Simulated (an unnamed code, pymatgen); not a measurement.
# What does ZrZn3Fe2 look like in a diffractometer?

Space group P6/mmm (no. 191), a = 4.8482 Å, c = 4.1796 Å.

```
site  atom    x    y    z
  1a    Zr    0    0    0
  3g    Zn    0  1/2  1/2
  2c    Fe  2/3  1/3    0
```

The structure is made up (other elements in a known structure type) and was relaxed with DFT (PBEsol) in that symmetry; it need not be stable.

Predict the lines for neutrons of λ = 2.52 Å, 5° to 120° (lines of intensity 0.1 or more), with no thermal factor.

| 2θ (°) | d (Å) | I | hkl |
| --- | --- | --- | --- |
| 34.926 | 4.1987 | 10.6 | 100 |
| 35.091 | 4.1796 | 4.5 | 001 |
| 50.347 | 2.9622 | 2.0 | 101 |
| 62.635 | 2.4241 | 25.8 | 110 |
| 73.767 | 2.0993 | 10.8 | 200 |
| 73.865 | 2.0970 | 100.0 | 111 |
| 74.159 | 2.0898 | 30.6 | 002 |
| 84.388 | 1.8760 | 32.0 | 201 |
| 84.672 | 1.8709 | 5.4 | 102 |
| 105.117 | 1.5870 | 4.8 | 210 |
| 105.508 | 1.5828 | 31.0 | 112 |
| 116.266 | 1.4836 | 1.7 | 211 |
| 116.582 | 1.4811 | 16.4 | 202 |

The strongest lines are 111 at 73.86°, 201 at 84.39° and 112 at 105.51°. Calculated with pymatgen: kinematic powder neutron diffraction, constant wavelength, bound coherent scattering lengths of natural elements, Lorentz factor 1/(sin² θ cos θ), nuclear scattering alone.

Intensity goes as |F|² × multiplicity × Lorentz factor, with F = Σ b exp(−B s²) × Σ exp 2πi(hx + ky + lz) over the elements, s = sin θ/λ (b in fm):

| hkl | s (Å⁻¹) | Zr: b·T × phase sum | Zn: b·T × phase sum | Fe: b·T × phase sum | abs F | m | L | I |
| --- | --- | --- | --- | --- | --- | --- | --- | --- |
| 111 | 0.238 | 7.16 × (1.00) | 5.68 × (1.00) | 9.45 × (2.00) | 31.7 | 12 | 3.5 | 100.0 |
| 201 | 0.267 | 7.16 × (1.00) | 5.68 × (-3.00) | 9.45 × (-1.00) | 19.3 | 12 | 3.0 | 32.0 |
| 100 | 0.119 | 7.16 × (1.00) | 5.68 × (-1.00) | 9.45 × (-1.00) | 8.0 | 6 | 11.6 | 10.6 |

For 111, |F| is 74 % of what all atoms in phase would give; for 100 it is 18 %.

Wall times of the underlying runs (ZrZn3Fe2), all on 4 threads of Arm Neoverse V1, shared host:

| program | run | level | atoms | k-mesh | cutoff | wall time |
| --- | --- | --- | --- | --- | --- | --- |
| pymatgen | neutron powder pattern | – | – | – | – | 1.5 s |
| unnamed code | cell relaxation | PBEsol, spin-polarised | 6 | 6×6×7 | 420 eV | 37 s |

[Logs are printed without paths, hosts, clocks, repeated set-up lines and the standing remarks that a program may print on its own settings, such as how far it seeks lower states.]

[A formula made up here can match a known compound.]
